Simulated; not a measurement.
**Screened interactions in Cs2IrCl6 (started from the K2PtCl6 type) (Fm-3m)**

How strongly is the local Coulomb interaction screened in Cs2IrCl6 (started from the K2PtCl6 type) (Fm-3m)?

Program: an electronic-structure code. Level of theory: non-magnetic LDA, then constrained RPA, plane waves, PAW. Results are calculated unless marked as measured.

Most raw output is cut from this account.

The structure was built from a prototype and need not be the compound's stable phase.

## Step 1: Set-up

It takes space group Fm-3m (No. 225, cubic). Conventional cell: a = 9.792 Å, b = 9.792 Å, c = 9.792 Å, α = 90.00°, β = 90.00°, γ = 90.00°. Nearest to Cs lie 12 Cl at 3.46 Å. Nearest to Ir lie 6 Cl at 2.31 Å. Nearest to Cl lie 1 Ir at 2.31 Å and 4 Cs at 3.46 Å. Farther neighbours and most contacts between anions are not listed.

The structure was relaxed with LDA. The structure type comes from a generator and need not be one that this composition takes. The structure was generated from a model, not taken from a measurement. The runs that relaxed it are not among those shown. The program's search for lower electronic states was switched off, so nothing shows that the state found is the lowest. Spin-orbit coupling is left out unless a step names it. The default PAW set here is soft_2. Its files were made with PBE.

## Step 2: LDA bands and orbital weights

This step: DFT, LDA, plane waves, PAW.

Input file input.yaml:

```yaml
crystal:
  lattice:
    - [4.89616811, 0.0, 4.89616811]
    - [4.89616811, 4.89616811, 0.0]
    - [0.0, 4.89616811, 4.89616811]
  atoms:
    - { symbol: Cs, position: [0.25, 0.25, 0.25] }
    - { symbol: Cs, position: [0.75, 0.75, 0.75] }
    - { symbol: Ir, position: [0.0, 0.0, 0.0] }
    - { symbol: Cl, position: [0.2356019006, 0.2356019006, 0.7643980994] }
    - { symbol: Cl, position: [0.7643980994, 0.7643980994, 0.2356019006] }
    - { symbol: Cl, position: [0.2356019006, 0.7643980994, 0.2356019006] }
    - { symbol: Cl, position: [0.7643980994, 0.2356019006, 0.7643980994] }
    - { symbol: Cl, position: [0.7643980994, 0.2356019006, 0.2356019006] }
    - { symbol: Cl, position: [0.2356019006, 0.7643980994, 0.7643980994] }
kpoints:
  mp_grid: { grid: [4, 4, 4] }
  band_path:
    path:
      - [[0.0, 0.0, 0.0], [0.5, 0.0, 0.5], [0.625, 0.25, 0.625]]
      - [[0.375, 0.375, 0.75], [0.0, 0.0, 0.0], [0.5, 0.5, 0.5], [0.5, 0.25, 0.75], [0.5, 0.0, 0.5]]
    npoints: 10
hamiltonian:
  xc: lda
scf:
  occupations: { method: gaussian, width: 0.08 }
  n_extra_bands: 19
  max_iter: 150
  lower_state_search: "off"
output:
  eigenvalues: true
  forces: true
  stress: true
  fatbands: true
  write_density: true
  write_potential: true
  elf: true
  volumetric_format: npy
```

Started as:

```
dft run input.yaml --threads 4 --pin off --max-ram 14745MiB --backend cpu --events-out ev --progress --plain --runs-dir out
```

Elapsed: 13 s, on 4 threads of Arm Neoverse V1, shared host; peak memory 0.83 GiB.

This step gave:

```yaml
pressure: 0.01261 GPa
```

Electronic bands along the path, in eV, zero at the Fermi level:

```csv
point,band 35,band 36,band 37,band 38,band 39,band 40,band 41,band 42
Γ,-0.92,-0.92,-0.23,-0.23,-0.23,3.07,3.07,5.16
halfway,-1.23,-0.93,-0.43,-0.05,-0.05,2.50,3.06,5.83
X,-1.54,-0.95,-0.60,0.09,0.09,1.95,3.06,6.85
halfway,-1.52,-0.98,-0.53,0.06,0.07,2.02,3.01,6.90
U,-1.48,-1.08,-0.39,-0.02,0.04,2.20,2.88,6.98
jump to K,-1.48,-1.08,-0.39,-0.02,0.04,2.20,2.88,6.98
halfway,-1.16,-1.08,-0.24,-0.14,-0.14,2.76,2.84,5.90
Γ,-0.92,-0.92,-0.23,-0.23,-0.23,3.07,3.07,5.16
halfway,-1.12,-1.04,-0.28,-0.15,-0.15,2.88,2.88,5.70
L,-1.31,-1.21,-0.33,-0.10,-0.10,2.73,2.73,6.69
halfway,-1.28,-1.22,-0.24,-0.16,-0.01,2.47,2.77,6.83
W,-1.24,-1.24,-0.20,-0.20,0.08,2.25,2.81,7.17
halfway,-1.50,-1.02,-0.46,0.01,0.08,2.08,2.96,6.95
X,-1.54,-0.95,-0.60,0.09,0.09,1.95,3.06,6.85
```

Of the projections kept (Ir 5d, Cl 3p), the largest for each band there; the rest of the weight can lie on other orbitals:

| point | band 35 | band 36 | band 37 | band 38 | band 39 | band 40 | band 41 | band 42 |
| --- | --- | --- | --- | --- | --- | --- | --- | --- |
| Γ | Cl 3p 1.00 | Cl 3p 1.00 | Ir 5d 0.51 | Ir 5d 0.51 | Ir 5d 0.51 | Cl 3p 0.52 | Cl 3p 0.52 | Ir 5d 0.01 |
| X | Cl 3p 0.97 | Cl 3p 1.00 | Ir 5d 0.62 | Ir 5d 0.51 | Ir 5d 0.51 | Ir 5d 0.47 | Cl 3p 0.52 | Cl 3p 0.02 |
| U | Cl 3p 0.97 | Cl 3p 0.99 | Ir 5d 0.56 | Ir 5d 0.52 | Ir 5d 0.51 | Ir 5d 0.46 | Cl 3p 0.50 | Cl 3p 0.05 |
| K | Cl 3p 0.97 | Cl 3p 0.99 | Ir 5d 0.56 | Ir 5d 0.52 | Ir 5d 0.51 | Ir 5d 0.46 | Cl 3p 0.50 | Cl 3p 0.05 |
| Γ | Cl 3p 1.00 | Cl 3p 1.00 | Ir 5d 0.51 | Ir 5d 0.51 | Ir 5d 0.51 | Cl 3p 0.52 | Cl 3p 0.52 | Ir 5d 0.01 |
| L | Cl 3p 0.96 | Cl 3p 1.00 | Ir 5d 0.57 | Ir 5d 0.52 | Ir 5d 0.52 | Cl 3p 0.49 | Cl 3p 0.49 | Ir 5d 0.01 |

ELF in the ac plane of the conventional cell at fractional y = 0.000, with atoms of Ir and Cl within 0.2 Å of it. It is the smooth field of the valence electrons, not physical close to the nuclei.

Ten even steps from '_' (0.00) to '@' (0.88), each cell a mean:
```
****--==%%##**%%@@##--__________..**%%@@####%%##--++**
====----##@@@@@@@@**..____________==%%@@@@@@%%++::==++
==--::..--**%%%%**::____::--::..__..==%%%%%%++::::--==
%%##++::__::----..__..++######**--__..--==::....==##%%
**%%%%**..________..**@@@@@@@@@@##--__________--%%@@##
==%%@@%%--________--%%@@@@**##@@@@**..______..**@@@@**
%%@@@@##::________--##@@%%==**@@@@++..______..++@@@@%%
%%%%##==____....__..==##%%%%%%%%**::____..____::**%%@@
**++::____--****--....==**##**++::..::++**++::__..==++
..______==%%@@@@%%==::::--------::--**@@@@@@**::____..
______::##@@@@@@%%##==--******++--**%%%%@@@@%%++..____
______==%%@@##==##%%==--**++**++--##%%++++%%%%**..____
______--##@@%%**%%%%==--##**##++--##%%**##@@%%++..____
______::**@@@@@@@@##----++==++==::++%%@@@@@@%%==______
--::..__::**%%%%**--..::--====--::::++%%%%%%==..__..::
####++..__..----..__::++%%%%%%##==....--==::____--**##
@@@@%%++..________..**%%%%**##@@##--__________--%%@@@@
**@@@@%%--________--%%@@%%==**@@@@**..______..**@@@@##
==%%@@##::________--##@@@@##%%@@@@++..______..++@@@@**
%%%%##==..__....__..==##%%%%@@%%**::____..____::**%%%%
##**==....--****--..__--++**++==..__::++**++::..::++##
----::::++%%@@@@%%==____......____::**@@@@@@**--::----
****--==%%@@@@@@@@##::__________..++%%@@@@%%%%**--++**
++**--++%%##==##@@##==__________::**%%%%++++%%##--++**
```
Columns run along a (9.8 Å), rows up along c (9.8 Å), edges of the conventional cell, whose origin can differ from the input's. Atoms in or near the plane, at fractional coordinates: Ir at (0.00, 0.00), Ir at (0.50, 0.50), Cl at (0.24, 0.00), Cl at (0.74, 0.50), Cl at (0.26, 0.50), Cl at (0.76, 0.00), Cl at (0.00, 0.24), Cl at (0.50, 0.74), Cl at (0.00, 0.76), Cl at (0.50, 0.26).

Valence density in the ac plane of the conventional cell at fractional y = 0.000, with atoms of Ir and Cl within 0.2 Å of it. It is the smooth field of the valence electrons, not physical close to the nuclei.

Ten steps, logarithmic in the rise over the least value, from '_' (0.0 e/Å³) to '@' (8.8 e/Å³), each cell a mean:
```
@@%%**==++**++**++--..____________::==**++****==++##@@
##**==--==++**++==::______________..--++**++==----++##
====--::::------::..____......______..::----::::::--==
++++--::........____..::::----::..____..........::==++
****==::..__________::--++++++==::..__________..--++**
--**++--..________..--++**++****==..__________::==**++
****==::..________..--++**==++**==::__________..--++**
++==--..__________..::==++****++--..__________..::--==
::....____..::::....::--==++==--::....::::....__....::
________..--======--::--++++++==--::--====--::..______
______..::++******====++%%%%%%**====++****++--..______
______..--++++--**++==**@@@@@@%%++++**++==**==::______
______..--++**++**++==**%%@@@@##====**++++**==::______
______..::==++**++==--==**####++----==++**++--..______
..______..::------::::--======--::::::----::..______..
--::....____........::--++++++==::..........____..::--
++++--::__________..::==******++--..__________..::==++
++**++::..________..--++**--++**==::__________::==****
==**++--..________..::==******++--..__________::==**++
**++==::..__________..--==++==--::..__________..--++**
++==--::....::::..____..::::::....__....::::....::--==
++==--::--======--..______________..::--====--::--==++
%%##++====******++::..____________..==++****++====**%%
@@@@**==++**--++++--..____________::==**==++**++++%%@@
```
Columns run along a (9.8 Å), rows up along c (9.8 Å), edges of the conventional cell, whose origin can differ from the input's. Atoms in or near the plane, at fractional coordinates: Ir at (0.00, 0.00), Ir at (0.50, 0.50), Cl at (0.24, 0.00), Cl at (0.74, 0.50), Cl at (0.26, 0.50), Cl at (0.76, 0.00), Cl at (0.00, 0.24), Cl at (0.50, 0.74), Cl at (0.00, 0.76), Cl at (0.50, 0.26).

## Step 3: Constrained RPA: Ir t2g, bands v3 to v1, 2×2×2 mesh, medium accuracy

Constrained RPA screens the interaction with every transition except those inside the target bands, which a later many-body model would treat itself.

This step: constrained RPA on LDA, plane waves, PAW.

input.yaml, the sections that differ from step 2:

```yaml
kpoints:
  mp_grid: { grid: [4, 4, 4] }
output:
  crpa:
    kmesh: [2, 2, 2]
    target_bands: [v3, v1]
    projections: [{ species: Ir, l: d, shell: 5, orbitals: [dxz, dyz, dxy] }]
  local_orbitals:
    kmesh: [4, 4, 4]
    orbitals: [{ species: Ir, l: d, shell: 5, orbitals: [dxz, dyz, dxy] }]
    window: { bands: [v3, v1] }
    seedname: lo
# crystal, hamiltonian, scf: as in step 2
```

The job ended after 24 s (4 threads; peak memory 1.1 GiB).

Numbers from this step:

```yaml
u: 2.787 eV
u_prime_inter_orbital: 2.300 eV
j: 0.1739 eV
bare_v: 9.111 eV
bare_j: 0.2516 eV
stated_bound_on_u: 0.007265 eV
u_over_bare_v: 0.3059
electrons_in_the_window: 5.000
head_of_the_constrained_inverse_dielectric_matrix: 0.2744
least_eigenvalue_of_the_projection_s_overlap: 0.5064
target_functions: 3
bands_in_the_sums: 78
r_m_s_miss_of_the_model_bands: 0.003044 eV
width_of_the_target_bands: 0.6849 eV
weight_of_the_projected_orbitals_in_the_window: 0.5262
```

On the Ir t2g shell, screening brings the on-site interaction from 9.1 eV down to U = 2.79 eV.

Kanamori averages over each shell's functions. Crpa shells, by row:

```
site  element  shell  orbitals  U (eV)  U' (eV)  J (eV)  bare V (eV)  bare V' (eV)  bare J (eV)  bound on U (eV)
   3       Ir     5D         3   2.787      2.3  0.1739        9.111         8.336       0.2516         0.007265
```

Density-density elements U_iijj, eV. U matrix, by row:

| orbital | Ir3 dxz | Ir3 dyz | Ir3 dxy |
| --- | --- | --- | --- |
| Ir3 dxz | 2.787 | 2.3 | 2.3 |
| Ir3 dyz | 2.3 | 2.787 | 2.3 |
| Ir3 dxy | 2.3 | 2.3 | 2.787 |

Exchange elements U_ijji, eV. J matrix, by row:

| orbital | Ir3 dxz | Ir3 dyz | Ir3 dxy |
| --- | --- | --- | --- |
| Ir3 dxz | - | 0.174 | 0.174 |
| Ir3 dyz | 0.174 | - | 0.174 |
| Ir3 dxy | 0.174 | 0.174 | - |

Projected local orbitals of the target window. The electronic bands at the labelled points (eV, zero at the Fermi level; # counts the bands kept):

```
    point     #1     #2     #3
        Γ  -0.23  -0.23  -0.23
  halfway  -0.43  -0.05  -0.05
        X  -0.60   0.09   0.09
  halfway  -0.53   0.06   0.07
        U  -0.39  -0.01   0.04
jump to K  -0.39  -0.01   0.04
  halfway  -0.24  -0.14  -0.14
        Γ  -0.23  -0.23  -0.23
  halfway  -0.28  -0.15  -0.15
        L  -0.33  -0.10  -0.10
  halfway  -0.24  -0.16  -0.01
        W  -0.20  -0.20   0.08
  halfway  -0.47   0.01   0.08
        X  -0.60   0.09   0.09
```

The same for Kohn-Sham, solved directly:

```csv
point,#1,#2,#3
Γ,-0.23,-0.23,-0.23
X,-0.60,0.09,0.09
U,-0.39,-0.02,0.04
K,-0.39,-0.02,0.04
Γ,-0.23,-0.23,-0.23
L,-0.33,-0.10,-0.10
W,-0.20,-0.20,0.08
X,-0.60,0.09,0.09
```

Onsite levels, by row:

| orbital | level less Fermi level (eV) |
| --- | --- |
| Ir3 dxz | -0.1513 |
| Ir3 dyz | -0.1513 |
| Ir3 dxy | -0.1513 |

Largest distinct elements between sites. Hoppings, by row:

```
   from       to     cell  distance (Å)   t (eV)
Ir3 dxz  Ir3 dxz   0 -1 1         6.924   -0.063
Ir3 dxy  Ir3 dxy   0 1 -1         6.924   0.0207
Ir3 dxy  Ir3 dxz   1 -1 0         6.924   -0.016
Ir3 dxz  Ir3 dxz   0 -2 2         13.85  -0.0058
Ir3 dyz  Ir3 dxz   1 -2 1         11.99  -0.0013
Ir3 dyz  Ir3 dyz  -1 -1 1         9.792   0.0012
Ir3 dxz  Ir3 dyz    0 2 0         13.85  9.00e-4
Ir3 dxy  Ir3 dxy   0 -2 2         13.85  4.00e-4
Ir3 dxy  Ir3 dxy  -1 2 -1         11.99  2.00e-4
Ir3 dyz  Ir3 dyz  -1 -2 2         15.48  1.00e-4
Ir3 dxz  Ir3 dxz   -3 1 1         16.96  1.00e-4
Ir3 dxy  Ir3 dxy  2 -2 -2         19.59        0
```

## Step 4: Constrained RPA: Ir d, bands v3 to c2, 2×2×2 mesh, medium accuracy

Edit input.yaml of step 3 so:

```diff
@@ -27,8 +27,8 @@
     kmesh: [2, 2, 2]
-    target_bands: [v3, v1]
-    projections: [{ species: Ir, l: d, shell: 5, orbitals: [dxz, dyz, dxy] }]
+    target_bands: [v3, c2]
+    projections: [{ species: Ir, l: d, shell: 5 }]
   local_orbitals:
     kmesh: [4, 4, 4]
-    orbitals: [{ species: Ir, l: d, shell: 5, orbitals: [dxz, dyz, dxy] }]
-    window: { bands: [v3, v1] }
+    orbitals: [{ species: Ir, l: d, shell: 5 }]
+    window: { bands: [v3, c2] }
     seedname: lo
```

Run time: 39 s. Hardware: 4 threads; peak memory 1.1 GiB.

This step gave:

* U: 2.802 eV
* U prime (inter-orbital): 2.353 eV
* J: 0.1714 eV
* bare V: 9.027 eV
* bare J: 0.2511 eV
* stated bound on U: 0.006594 eV
* U over bare V: 0.3104
* electrons in the window: 5.000
* head of the constrained inverse dielectric matrix: 0.2775
* least eigenvalue of the projection's overlap: 0.4319
* target functions: 5
* bands in the sums: 82
* r.m.s. miss of the model bands: 0.002381 eV
* width of the target bands: 3.667 eV
* weight of the projected orbitals in the window: 0.4939

On the Ir d shell, screening brings the on-site interaction from 9.0 eV down to U = 2.80 eV.

Kanamori averages over each shell's functions. Crpa shells, by row:

```csv
site,element,shell,orbitals,U (eV),U' (eV),J (eV),bare V (eV),bare V' (eV),bare J (eV),bound on U (eV)
3,Ir,5D,5,2.802,2.353,0.1714,9.027,8.309,0.2511,0.006594
```

Density-density elements U_iijj, eV. U matrix, by row:

```csv
orbital,Ir3 dz2,Ir3 dxz,Ir3 dyz,Ir3 dx2-y2,Ir3 dxy
Ir3 dz2,2.777,2.448,2.448,2.255,2.245
Ir3 dxz,2.448,2.819,2.33,2.313,2.33
Ir3 dyz,2.448,2.33,2.819,2.313,2.33
Ir3 dx2-y2,2.255,2.313,2.313,2.777,2.516
Ir3 dxy,2.245,2.33,2.33,2.516,2.819
```

Exchange elements U_ijji, eV. J matrix, by row:

```
   orbital  Ir3 dz2  Ir3 dxz  Ir3 dyz  Ir3 dx2-y2  Ir3 dxy
   Ir3 dz2        -    0.143    0.143       0.261    0.174
   Ir3 dxz    0.143        -    0.177       0.164    0.177
   Ir3 dyz    0.143    0.177        -       0.164    0.177
Ir3 dx2-y2    0.261    0.164    0.164           -    0.133
   Ir3 dxy    0.174    0.177    0.177       0.133        -
```

Projected local orbitals of the target window. The electronic bands at the labelled points (eV, zero at the Fermi level; # counts the bands kept):

| point | #1 | #2 | #3 | #4 | #5 |
| --- | --- | --- | --- | --- | --- |
| Γ | -0.23 | -0.23 | -0.23 | 3.07 | 3.07 |
| halfway | -0.43 | -0.05 | -0.05 | 2.50 | 3.06 |
| X | -0.60 | 0.09 | 0.09 | 1.95 | 3.06 |
| halfway | -0.53 | 0.06 | 0.07 | 2.02 | 3.01 |
| U | -0.39 | -0.01 | 0.04 | 2.20 | 2.89 |
| jump to K | -0.39 | -0.01 | 0.04 | 2.20 | 2.89 |
| halfway | -0.24 | -0.14 | -0.14 | 2.75 | 2.84 |
| Γ | -0.23 | -0.23 | -0.23 | 3.07 | 3.07 |
| halfway | -0.28 | -0.15 | -0.15 | 2.88 | 2.88 |
| L | -0.33 | -0.10 | -0.10 | 2.73 | 2.73 |
| halfway | -0.24 | -0.16 | -0.01 | 2.47 | 2.77 |
| W | -0.20 | -0.20 | 0.08 | 2.25 | 2.81 |
| halfway | -0.47 | 0.01 | 0.08 | 2.08 | 2.96 |
| X | -0.60 | 0.09 | 0.09 | 1.95 | 3.06 |

The same for Kohn-Sham, solved directly:

```csv
point,#1,#2,#3,#4,#5
Γ,-0.23,-0.23,-0.23,3.07,3.07
X,-0.60,0.09,0.09,1.95,3.06
U,-0.39,-0.02,0.04,2.20,2.88
K,-0.39,-0.02,0.04,2.20,2.88
Γ,-0.23,-0.23,-0.23,3.07,3.07
L,-0.33,-0.10,-0.10,2.73,2.73
W,-0.20,-0.20,0.08,2.25,2.81
X,-0.60,0.09,0.09,1.95,3.06
```

Onsite levels, by row:

```
   orbital  level less Fermi level (eV)
   Ir3 dz2                        2.672
   Ir3 dxz                      -0.1498
   Ir3 dyz                      -0.1498
Ir3 dx2-y2                        2.672
   Ir3 dxy                      -0.1498
```

Largest distinct elements between sites. Hoppings, by row:

| from | to | cell | distance (Å) | t (eV) |
| --- | --- | --- | --- | --- |
| Ir3 dx2-y2 | Ir3 dx2-y2 | 0 -1 0 | 6.924 | 0.1037 |
| Ir3 dz2 | Ir3 dz2 | -1 0 0 | 6.924 | 0.0687 |
| Ir3 dxz | Ir3 dxz | 0 -1 1 | 6.924 | -0.0629 |
| Ir3 dz2 | Ir3 dx2-y2 | 1 0 0 | 6.924 | -0.0606 |
| Ir3 dz2 | Ir3 dz2 | 1 0 -1 | 6.924 | -0.0363 |
| Ir3 dxy | Ir3 dz2 | 0 1 0 | 6.924 | -0.0327 |
| Ir3 dyz | Ir3 dx2-y2 | -1 1 0 | 6.924 | 0.0283 |
| Ir3 dxy | Ir3 dxy | 0 -1 1 | 6.924 | 0.0206 |
| Ir3 dxz | Ir3 dxy | 1 -1 0 | 6.924 | -0.0163 |
| Ir3 dz2 | Ir3 dz2 | -1 1 -1 | 9.792 | -0.0104 |
| Ir3 dx2-y2 | Ir3 dx2-y2 | 1 1 -1 | 9.792 | -0.0081 |
| Ir3 dxz | Ir3 dxz | 0 2 -2 | 13.85 | -0.0054 |

[end of part 1 of 2]

[Paths, hosts, dates, memory and timing lines, banners, echoed tables and standing remarks are left out of the program output.]

[Logs are printed without paths, hosts, clocks, repeated set-up lines and the standing remarks that a program may print on its own settings, such as how far it seeks lower states.]

[Runs of the session that timed out or met a known fault of the program may be left out.]

[Hosts, paths, dates, database ids (printed as entryN), source tags and the programs' standing remarks are cut or masked in the printed files.]
